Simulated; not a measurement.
**Simulated STM of Rh(110) with every third atom of each close-packed row removed**

What would an STM show on Rh(110) with every third atom of each close-packed row removed at several biases?

Calculated with an electronic-structure code; plane-wave DFT, PBE-D3(BJ), built-in PAW, in the first sound run; inputs show where later runs differ.

**1. Starting point**

The cell holds 14 atoms: 14 Rh. Cell: a = 3.800 Å, b = 8.061 Å, c = 22.374 Å, α = 90.0°, β = 90.0°, γ = 90.0°. Vacuum lies along c.

**2. Relaxing the slab**

The structure is relaxed first, because levels and dipoles at a surface follow the positions of the outer atoms.

Input file input.yaml:

```yaml
crystal:
  lattice:
    - [3.8, 0.0, 0.0]
    - [0.0, 8.0610173055, 0.0]
    - [0.0, 0.0, 22.374011537]
  atoms:
    - { symbol: Rh, position: [0.0, 0.0, 0.3799050513] }
    - { symbol: Rh, position: [0.0, 0.33333333, 0.3799050513] }
    - { symbol: Rh, position: [0.0, 0.66666667, 0.3799050513] }
    - { symbol: Rh, position: [0.5, 0.16666667, 0.4399525256] }
    - { symbol: Rh, position: [0.5, 0.5, 0.4399525256] }
    - { symbol: Rh, position: [0.5, 0.83333333, 0.4399525256] }
    - { symbol: Rh, position: [0.0, 0.0, 0.5] }
    - { symbol: Rh, position: [0.0, 0.33333333, 0.5] }
    - { symbol: Rh, position: [0.0, 0.66666667, 0.5] }
    - { symbol: Rh, position: [0.5, 0.16666667, 0.5600474744] }
    - { symbol: Rh, position: [0.5, 0.5, 0.5600474744] }
    - { symbol: Rh, position: [0.5, 0.83333333, 0.5600474744] }
    - { symbol: Rh, position: [0.0, 0.0, 0.6200949487] }
    - { symbol: Rh, position: [0.0, 0.33333333, 0.6200949487] }
kpoints:
  mp_grid: { grid: [7, 4, 1] }
hamiltonian:
  xc: pbe
  dispersion: d3bj
scf:
  occupations: { method: fermi_dirac, width: 0.1 }
  convergence: { dr2_threshold: 1.0e-08 }
efield:
  axis: 3
  dipole_correction: true
  ramp_position: 0.97
  ramp_width: 0.06
relax:
  f_tol: 0.015
  max_steps: 90
  constraints: [{ sites: [0, 1, 2, 3, 4, 5] }]
output:
  write_potential: true
  write_density: true
  volumetric_format: npy
```

Command:

```sh
dft run input.yaml --threads 4 --pin off --max-ram 12288MiB --backend cpu --events-out ev --progress --plain --runs-dir out
```

Numbers of over 12 decimals in the logs are rounded to 6 here.

What it wrote:

```text
Engine: dft, x86_64-unknown-linux-gnu
Pseudopotentials: kind: paw
Pseudopotential: Rh, paw, valence charge 17, recommended cutoff 420 eV (normal), Rh.paw
Functional definition: PBE
  parameter kappa = 0.804
  parameter beta = 0.066725
  exchange = pbe_x(kappa = kappa, mu = beta*pi^2/3)
  correlation = pbe_c(beta = beta)
Crystal: 14 atoms, lattice volume = 685.358 Å³
Basis set: ecut = 420 eV, 13413 PW (Γ), exchange–correlation on 54×108×300 points (8 copies of the dense FFT grid, shifted against one another)
Bands: 143, of which v1, the nominal top of the filled ones, is band 119 counted from 1 (118 counted from 0)
Symmetry: 4 space group operations
Space group: Pmm2 (ITA 25), of the structure as read, at distance tolerance 8.8e-5 Å
k-points: 12 of 28
Non-local potential: Rh, projectors of the file, l = 0: 3, l = 1: 2, l = 2: 2, l = 3: 1
PAW form: soft (Blöchl's): semilocal exchange-correlation on the pseudo side does not see the compensation charge
PAW one-centre angular grid: Rh, 590 points (default); XC on 64 Gauss nodes
Initial density: superposition of atomic densities (neutral atoms: chi_scale 0, normalization atom), corrected by the library's trained network
Initial wavefunctions: pseudopotential atomic-orbital guess
Functional: x = pbe(κ = 0.804, μ = 0.219515), c = pbe(β = 0.066725)
SCF iter   1: F=—  HF=-89636.304107 eV  |F-HF|=—  |Δ(HF+E_count)|=         —  Δρ=7.51e-3  dr2=7.40e-1  ethr=1.77e-3  p=0.015 e·Å  D=3.92e-3 V/Å  ΔV_dip=-0.09 eV  dr2_dipole=5.07e-3  V_vac-E_F(+/−)=4.35/4.43 eV  ⟨swp⟩=7.9  Hψ=7237  notcnv=0  defer=16
efield: sawtooth ramp at fractional position 0.9700 (set: `efield.ramp_position`, or a place that a band, a saddle search or an elastic batch's reference lends), width 0.0600; the density the first Hamiltonian is built on has a dipole p = 0.015 e·Å; the dipole correction subtracts the counter field D = 3.92e-3 V/Å, which shifts the + side's vacuum level by -0.09 eV against the − side's; the planar-averaged density in the ramp window peaks in size at 2.0e-5 e/Å³
preconditioner: auto → LDOS  [metal: Δε(μ)=0.023 eV  Ē_g=4.737 eV  σ=0.100 eV  W_gap=0.06  n_scr=130 (ndim 8)  ℏωp=15.9 eV  f_vac=0.634  D(μ)=29.16/eV (n_scr^D=246)  β→1.0]
SCF iter   2: F=—  HF=-89636.293983 eV  |F-HF|=—  |Δ(HF+E_count)|=   1.01e-2  Δρ=3.75e-3  dr2=6.26e-2  ethr=3.11e-4  p=0.021 e·Å  D=5.56e-3 V/Å  ΔV_dip=-0.12 eV  dr2_dipole=3.73e-4  V_vac-E_F(+/−)=4.47/4.60 eV  ⟨swp⟩=2.7  Hψ=2242  notcnv=0  defer=31
SCF iter   3: F=—  HF=-89636.290850 eV  |F-HF|=—  |Δ(HF+E_count)|=   3.13e-3  Δρ=1.82e-3  dr2=1.84e-2  ethr=2.63e-5  p=0.018 e·Å  D=4.85e-3 V/Å  ΔV_dip=-0.11 eV  dr2_dipole=5.79e-6  V_vac-E_F(+/−)=4.46/4.57 eV  ⟨swp⟩=2.7  Hψ=3618  notcnv=0  defer=31
SCF iter   4: F=—  HF=-89636.288895 eV  |F-HF|=—  |Δ(HF+E_count)|=   1.96e-3  Δρ=6.25e-4  dr2=2.86e-3  ethr=7.73e-6  p=0.020 e·Å  D=5.17e-3 V/Å  ΔV_dip=-0.12 eV  dr2_dipole=1.34e-7  V_vac-E_F(+/−)=4.46/4.58 eV  ⟨swp⟩=2.3  Hψ=2554  notcnv=0  defer=31
SCF iter   5: F=—  HF=-89636.288877 eV  |F-HF|=—  |Δ(HF+E_count)|=   1.85e-5  Δρ=2.14e-4  dr2=5.22e-4  ethr=1.20e-6  p=0.020 e·Å  D=5.25e-3 V/Å  ΔV_dip=-0.12 eV  dr2_dipole=1.63e-6  V_vac-E_F(+/−)=4.46/4.58 eV  ⟨swp⟩=1.4  Hψ=1893  notcnv=0  defer=31
SCF iter   6: F=—  HF=-89636.288897 eV  |F-HF|=—  |Δ(HF+E_count)|=   2.01e-5  Δρ=6.53e-5  dr2=4.94e-5  ethr=2.19e-7  p=0.020 e·Å  D=5.29e-3 V/Å  ΔV_dip=-0.12 eV  dr2_dipole=5.12e-7  V_vac-E_F(+/−)=4.46/4.58 eV  ⟨swp⟩=2.2  Hψ=2561  notcnv=0  defer=31
SCF iter   7: F=—  HF=-89636.288250 eV  |F-HF|=—  |Δ(HF+E_count)|=   6.46e-4  Δρ=1.96e-5  dr2=3.25e-6  ethr=2.08e-8  p=0.020 e·Å  D=5.30e-3 V/Å  ΔV_dip=-0.12 eV  dr2_dipole=1.32e-8  V_vac-E_F(+/−)=4.46/4.58 eV  ⟨swp⟩=2.4  Hψ=2790  notcnv=0  defer=31
SCF iter   8: F=—  HF=-89636.287789 eV  |F-HF|=—  |Δ(HF+E_count)|=   4.61e-4  Δρ=5.91e-6  dr2=5.02e-7  ethr=1.36e-9  p=0.020 e·Å  D=5.30e-3 V/Å  ΔV_dip=-0.12 eV  dr2_dipole=5.40e-9  V_vac-E_F(+/−)=4.46/4.58 eV  ⟨swp⟩=2.0  Hψ=2491  notcnv=0  defer=31
SCF iter   9: F=—  HF=-89636.287790 eV  |F-HF|=—  |Δ(HF+E_count)|=   1.04e-6  Δρ=2.34e-6  dr2=6.67e-8  ethr=2.11e-10  p=0.020 e·Å  D=5.30e-3 V/Å  ΔV_dip=-0.12 eV  dr2_dipole=3.31e-9  V_vac-E_F(+/−)=4.46/4.58 eV  ⟨swp⟩=2.1  Hψ=2521  notcnv=0  defer=31
SCF iter  10: F=-89636.287790 eV  HF=-89636.287790 eV  |F-HF|=3.41e-8  |Δ(HF+E_count)|=   1.59e-7  Δρ=8.53e-7  dr2=8.13e-9  ethr=4.20e-12  p=0.020 e·Å  D=5.30e-3 V/Å  ΔV_dip=-0.12 eV  dr2_dipole=1.30e-10  V_vac-E_F(+/−)=4.46/4.58 eV  ⟨swp⟩=9.4  Hψ=11843  notcnv=0
SCF 1 converged in 10 iterations: F = -89636.287790 eV  dr2 = 8.13e-9
  greatest PAW one-centre occupation: 1.000 electrons in one spin orbital (limit 2), on the Rh atom at site 7 (counted from 0), in its partial waves of l = 0
relax step   1: F+E_penalty+E_count = -89636.28779035 eV  Δ(F+E_penalty+E_count) = +0.000e0 eV  max|allowed force component| = 1.201e0 eV/Å  Δτ_max = 0.0000 Å  (10 SCF iters, accepted)
Initial density: handed on by an earlier stage of this run
Initial wavefunctions: those handed on with the density
SCF iter   1: F=—  HF=-89636.669813 eV  |F-HF|=—  |Δ(HF+E_count)|=         —  Δρ=1.98e-2  dr2=1.11e1  ethr=3.10e-3  p=0.020 e·Å  D=5.30e-3 V/Å  ΔV_dip=-0.12 eV  dr2_dipole=2.49e0  V_vac-E_F(+/−)=4.43/4.55 eV  ⟨swp⟩=4.2  Hψ=3728  notcnv=0  defer=33
efield: sawtooth ramp at fractional position 0.9700 (set: `efield.ramp_position`, or a place that a band, a saddle search or an elastic batch's reference lends), width 0.0600; the density the first Hamiltonian is built on has a dipole p = 0.020 e·Å; the dipole correction subtracts the counter field D = 5.30e-3 V/Å, which shifts the + side's vacuum level by -0.12 eV against the − side's; the planar-averaged density in the ramp window peaks in size at 5.5e-6 e/Å³
preconditioner: auto → LDOS  [metal: Δε(μ)=0.025 eV  Ē_g=4.882 eV  σ=0.100 eV  W_gap=0.06  n_scr=130 (ndim 8)  ℏωp=15.9 eV  f_vac=0.641  D(μ)=28.51/eV (n_scr^D=246)  β→1.0]
SCF iter   2: F=—  HF=-89636.375936 eV  |F-HF|=—  |Δ(HF+E_count)|=   2.94e-1  Δρ=7.07e-3  dr2=1.99e-1  ethr=3.10e-3  p=0.039 e·Å  D=1.02e-2 V/Å  ΔV_dip=-0.23 eV  dr2_dipole=2.14e-2  V_vac-E_F(+/−)=4.40/4.63 eV  ⟨swp⟩=2.3  Hψ=2105  notcnv=0  defer=34
SCF iter   3: F=—  HF=-89636.460697 eV  |F-HF|=—  |Δ(HF+E_count)|=   8.48e-2  Δρ=3.82e-3  dr2=1.10e-1  ethr=8.35e-5  p=0.024 e·Å  D=6.38e-3 V/Å  ΔV_dip=-0.14 eV  dr2_dipole=4.16e-3  V_vac-E_F(+/−)=4.44/4.59 eV  ⟨swp⟩=2.4  Hψ=3217  notcnv=0  defer=34
[...]
SCF iter  10: F=-89636.491276 eV  HF=-89636.491276 eV  |F-HF|=1.09e-8  |Δ(HF+E_count)|=   4.12e-8  Δρ=5.52e-7  dr2=3.39e-9  ethr=4.20e-12  p=0.012 e·Å  D=3.23e-3 V/Å  ΔV_dip=-0.07 eV  dr2_dipole=2.55e-10  V_vac-E_F(+/−)=4.50/4.57 eV  ⟨swp⟩=9.2  Hψ=11585  notcnv=0
SCF 3 converged in 10 iterations: F = -89636.491276 eV  dr2 = 3.39e-9
relax step   3: F+E_penalty+E_count = -89636.49127553 eV  Δ(F+E_penalty+E_count) = -3.396e-2 eV  max|allowed force component| = 1.461e-1 eV/Å  Δτ_max = 0.0421 Å  (10 SCF iters, accepted)
[...]
relax step   4: F+E_penalty+E_count = -89636.49352486 eV  Δ(F+E_penalty+E_count) = -2.249e-3 eV  max|allowed force component| = 2.124e-2 eV/Å  Δτ_max = 0.0120 Å  (8 SCF iters, accepted)
SCF iter   1: F=—  HF=-89636.494715 eV  |F-HF|=—  |Δ(HF+E_count)|=         —  Δρ=3.33e-4  dr2=1.39e-3  ethr=1.77e-6  p=0.010 e·Å  D=2.51e-3 V/Å  ΔV_dip=-0.06 eV  dr2_dipole=2.93e-4  V_vac-E_F(+/−)=4.51/4.57 eV  ⟨swp⟩=2.2  Hψ=3080  notcnv=0  defer=34
efield: sawtooth ramp at fractional position 0.9700 (set: `efield.ramp_position`, or a place that a band, a saddle search or an elastic batch's reference lends), width 0.0600; the density the first Hamiltonian is built on has a dipole p = 0.010 e·Å; the dipole correction subtracts the counter field D = 2.51e-3 V/Å, which shifts the + side's vacuum level by -0.06 eV against the − side's; the planar-averaged density in the ramp window peaks in size at 4.9e-6 e/Å³
preconditioner: auto → LDOS  [metal: Δε(μ)=0.026 eV  Ē_g=4.840 eV  σ=0.100 eV  W_gap=0.06  n_scr=130 (ndim 8)  ℏωp=15.9 eV  f_vac=0.639  D(μ)=28.82/eV (n_scr^D=246)  β→1.0]
SCF iter   2: F=—  HF=-89636.494664 eV  |F-HF|=—  |Δ(HF+E_count)|=   5.11e-5  Δρ=1.58e-4  dr2=1.15e-4  ethr=5.84e-7  p=0.009 e·Å  D=2.36e-3 V/Å  ΔV_dip=-0.05 eV  dr2_dipole=1.62e-5  V_vac-E_F(+/−)=4.51/4.56 eV  ⟨swp⟩=2.4  Hψ=2673  notcnv=0  defer=34
SCF iter   3: F=—  HF=-89636.494683 eV  |F-HF|=—  |Δ(HF+E_count)|=   1.87e-5  Δρ=1.02e-4  dr2=5.03e-5  ethr=4.82e-8  p=0.009 e·Å  D=2.48e-3 V/Å  ΔV_dip=-0.06 eV  dr2_dipole=1.72e-7  V_vac-E_F(+/−)=4.51/4.57 eV  ⟨swp⟩=2.7  Hψ=3318  notcnv=0  defer=34
SCF iter   4: F=—  HF=-89636.494131 eV  |F-HF|=—  |Δ(HF+E_count)|=   5.52e-4  Δρ=1.26e-5  dr2=9.60e-7  ethr=2.11e-8  p=0.009 e·Å  D=2.40e-3 V/Å  ΔV_dip=-0.05 eV  dr2_dipole=5.55e-8  V_vac-E_F(+/−)=4.51/4.56 eV  ⟨swp⟩=2.0  Hψ=2656  notcnv=0  defer=34
SCF iter   5: F=—  HF=-89636.493654 eV  |F-HF|=—  |Δ(HF+E_count)|=   4.77e-4  Δρ=6.23e-6  dr2=3.36e-7  ethr=4.03e-10  p=0.009 e·Å  D=2.39e-3 V/Å  ΔV_dip=-0.05 eV  dr2_dipole=8.01e-9  V_vac-E_F(+/−)=4.51/4.56 eV  ⟨swp⟩=3.2  Hψ=3615  notcnv=0  defer=34
SCF iter   6: F=—  HF=-89636.493656 eV  |F-HF|=—  |Δ(HF+E_count)|=   1.40e-6  Δρ=2.29e-6  dr2=7.15e-8  ethr=1.41e-10  p=0.009 e·Å  D=2.38e-3 V/Å  ΔV_dip=-0.05 eV  dr2_dipole=1.47e-9  V_vac-E_F(+/−)=4.51/4.56 eV  ⟨swp⟩=2.1  Hψ=2424  notcnv=0  defer=34
SCF iter   7: F=-89636.493656 eV  HF=-89636.493656 eV  |F-HF|=6.76e-8  |Δ(HF+E_count)|=   1.91e-7  Δρ=9.26e-7  dr2=9.74e-9  ethr=4.20e-12  p=0.009 e·Å  D=2.38e-3 V/Å  ΔV_dip=-0.05 eV  dr2_dipole=1.50e-10  V_vac-E_F(+/−)=4.51/4.56 eV  ⟨swp⟩=8.8  Hψ=12119  notcnv=0
SCF 5 converged in 7 iterations: F = -89636.493656 eV  dr2 = 9.74e-9
relax step   5: F+E_penalty+E_count = -89636.49365594 eV  Δ(F+E_penalty+E_count) = -1.311e-4 eV  max|allowed force component| = 1.431e-2 eV/Å  Δτ_max = 0.0042 Å  (7 SCF iters, accepted)
NSCF: frozen V_eff on 12 k-points
the band table was solved once a step of the walk had ended and its energy, with any forces and stress, was formed, with the checks that follow a solve (8012 applications of the Hamiltonian). They found nothing against the state; the energy, forces and stress were not computed again (output.eigenvalues in the input reference)
WARN: The input density's exchange-correlation potential varies sharply where the density is thin. Do not read a vacuum level from v_tot or v_xc, or from such a field of the output density. On a cell that repeats whose density bears no net charge and no dipole along the vacuum's axis use v_es (v_loc + v_h of the components); under efield.dipole_correction with no amplitude use v_es + v_field, which holds any external [...]
SCF converged after 7 iterations
Free energy (F): -89636.493656 eV
Harris-Foulkes:  -89636.493656 eV  (|F-HF|=6.76e-8)
Internal energy: -89635.563675 eV  (E = F + TS)
E sigma→0 (E₀):  -89636.028665 eV
Entropy (-TS):   -0.929981 eV (-66.427 meV/atom)
Fermi energy:    3.004575 eV
Dipole field:    D = 0.002371 V/Å  (p = 0.008979 e·Å, saw-weighted, corrected)
Work function:   Φ+ = 4.5115 eV   Φ− = 4.5646 eV
Levels:          The Fermi level and band energies are counted from a zero that moves with the ramp; work functions are not
--- Per-component energies (eV) ---
  E_band       = -5708.541191
  E_kinetic    = 8012.247589
  E_local      = -346791.009230  (includes V_loc(G=0)·N_el)
  E_nonlocal   = 4986.097845
  E_hartree    = 167884.659592
  E_xc         = -3090.378630
  E_vxc        = -3877.242738  (∫ρ·V_xc dr)
  E_paw        = -50224.855510  (= ΣΔE_a)
  E_vpaw       = -3808.083583  (= ΣTr[D̂ρ^β])
  E_aug_tail   = 0.012047  (compensation charges beyond the density's cutoff)
  E_efield     = 0.000011  (sawtooth field / dipole correction)
  E_vefield    = 0.123877  (∫n·V_field dr)
  E_ewald      = 129593.396628
  E_disp       = -5.734017  (pairwise vdW)
  E_smearing   = -0.929981  (= −TS)
  E_closure    = 0.000000  (closes the sum)
  Σ components = -89636.493656   (vs F -89636.493656, Δ=0.00e0)
--- Forces (eV/Å), atoms counted from 1 ---
  atom   1  Rh     0.00000000     0.02641795     0.74881249
  atom   2  Rh     0.00000000    -0.02641795     0.74881249
  atom   3  Rh     0.00000000     0.00000000     0.92219610
  atom   4  Rh     0.00000000     0.00000000    -0.68071925
  atom   5  Rh     0.00000000     0.23942078    -0.87150284
  atom   6  Rh     0.00000000    -0.23942078    -0.87150284
  atom   7  Rh     0.00000000     0.00995876    -0.00203160
  atom   8  Rh     0.00000000    -0.00995876    -0.00203160
  atom   9  Rh     0.00000000     0.00000000     0.00038221
  atom  10  Rh     0.00000000     0.00000000    -0.00117685
  atom  11  Rh     0.00000000     0.01224783     0.00197931
  atom  12  Rh     0.00000000    -0.01224783     0.00197931
  atom  13  Rh     0.00000000     0.01431011     0.00239690
  atom  14  Rh     0.00000000    -0.01431011     0.00239690
  max |Σ_I F_I| component: 9.28e-6 eV/Å
--- Band table (eV; the first three rows and the last of 12) ---
  k-point 0: bands = [... 115 lower, 2.9017, 2.9140, 2.9512, 2.9850, 3.1250, 3.2487, 3.2568, 3.2617, ... 20 higher]
  k-point 1: bands = [... 115 lower, 2.8444, 2.8637, 2.9447, 3.0504, 3.0865, 3.1096, 3.2203, 3.3068, ... 20 higher]
  k-point 2: bands = [... 115 lower, 2.7687, 2.8833, 2.9679, 2.9828, 3.0667, 3.0751, 3.2547, 3.3347, ... 20 higher]
  k-point 11: bands = [... 115 lower, 2.5480, 2.6431, 2.9169, 2.9429, 3.0556, 3.0993, 3.1601, 3.3123, ... 20 higher]
--- Relaxed structure (5 steps of the walk, 5 accepted, 0 SCFs on fresh bases) ---
  F+E_penalty+E_count = -89636.49365594 eV   max|allowed force component| = 1.431e-2 eV/Å
  atoms:
    - { symbol: Rh, position: [0.0, 1.6666666697544891e-9, 0.3799050513] }
    - { symbol: Rh, position: [0.0, 0.333333, 0.3799050513] }
    - { symbol: Rh, position: [0.0, 0.666667, 0.3799050513] }
    - { symbol: Rh, position: [0.5, 0.166667, 0.4399525256] }
    - { symbol: Rh, position: [0.5, 0.500000, 0.4399525256] }
    - { symbol: Rh, position: [0.5, 0.833333, 0.4399525256] }
    - { symbol: Rh, position: [0, -0.00131739, 0.497850] }
    - { symbol: Rh, position: [0, 0.334651, 0.497850] }
    - { symbol: Rh, position: [0.0, 0.666667, 0.500338] }
    - { symbol: Rh, position: [0.5, 0.166667, 0.561740] }
    - { symbol: Rh, position: [0.5, 0.502524, 0.559439] }
    - { symbol: Rh, position: [0.5, 0.830809, 0.559439] }
    - { symbol: Rh, position: [0.0, 0.000442955, 0.613204] }
    - { symbol: Rh, position: [0, 0.332890, 0.613204] }
```

Wall time 1.9 min (4 threads of Intel Xeon Platinum 8488C (Sapphire Rapids), shared host); peak memory 2.3 GiB.

The steps of the relaxation:

| step | energy less that of the first step (eV) | largest force component (eV/Å) |
| --- | --- | --- |
| 1 | 0.0000 | 1.2008 |
| 2 | -0.1695 | 0.5946 |
| 3 | -0.2035 | 0.1461 |
| 4 | -0.2057 | 0.0212 |
| 5 | -0.2059 | 0.0143 |

Forces are held to the 4 operations that the run works with; a distortion that breaks them can't arise in this run.

The atoms that moved most (Å):

| atom | dx | dy | dz | length |
| --- | --- | --- | --- | --- |
| Rh13 | 0.000 | 0.004 | -0.154 | 0.154 |
| Rh14 | 0.000 | -0.004 | -0.154 | 0.154 |
| Rh8 | 0.000 | 0.011 | -0.048 | 0.049 |
| Rh7 | 0.000 | -0.011 | -0.048 | 0.049 |
| Rh10 | 0.000 | 0.000 | 0.038 | 0.038 |
| Rh11 | 0.000 | 0.020 | -0.014 | 0.024 |
| Rh12 | 0.000 | -0.020 | -0.014 | 0.024 |
| Rh9 | 0.000 | 0.000 | 0.008 | 0.008 |

The relaxed structure:

```cif
data_structure
_symmetry_space_group_name_H-M 'P 1'
_symmetry_Int_Tables_number 1
_cell_length_a 3.8000
_cell_length_b 8.0610
_cell_length_c 22.3740
_cell_angle_alpha 90.000
_cell_angle_beta 90.000
_cell_angle_gamma 90.000
_cell_volume 685.36
loop_
_atom_site_label
_atom_site_type_symbol
_atom_site_fract_x
_atom_site_fract_y
_atom_site_fract_z
_atom_site_occupancy
Rh1 Rh 0.00000 0.00000 0.37991 1
Rh2 Rh 0.00000 0.33333 0.37991 1
Rh3 Rh 0.00000 0.66667 0.37991 1
Rh4 Rh 0.50000 0.16667 0.43995 1
Rh5 Rh 0.50000 0.50000 0.43995 1
Rh6 Rh 0.50000 0.83333 0.43995 1
Rh7 Rh 0.00000 0.99868 0.49785 1
Rh8 Rh 0.00000 0.33465 0.49785 1
Rh9 Rh 0.00000 0.66667 0.50034 1
Rh10 Rh 0.50000 0.16667 0.56174 1
Rh11 Rh 0.50000 0.50252 0.55944 1
Rh12 Rh 0.50000 0.83081 0.55944 1
Rh13 Rh 0.00000 0.00044 0.61320 1
Rh14 Rh 0.00000 0.33289 0.61320 1
```

Numbers from this step:

| Item | Value |
| --- | --- |
| energy at zero smearing | -89636.0287 eV |
| work function, upper face | 4.512 eV |
| work function, lower face | 4.565 eV |
| dipole along the normal | 0.008979 e·Å |
| step between the vacuum levels | -0.05304 eV |

The relaxation took 5 steps and lowered the energy by 0.21 eV; the largest force on the free atoms ends at 0.014 eV/Å.

The work function of the upper face is 4.51 eV.

[end of part 1 of 4]

[Logs are printed without paths, hosts, clocks, repeated set-up lines and the standing remarks that a program may print on its own settings, such as how far it seeks lower states.]

[Hosts, paths, dates, database ids (printed as entryN), source tags and the programs' standing remarks are cut or masked in the printed files.]
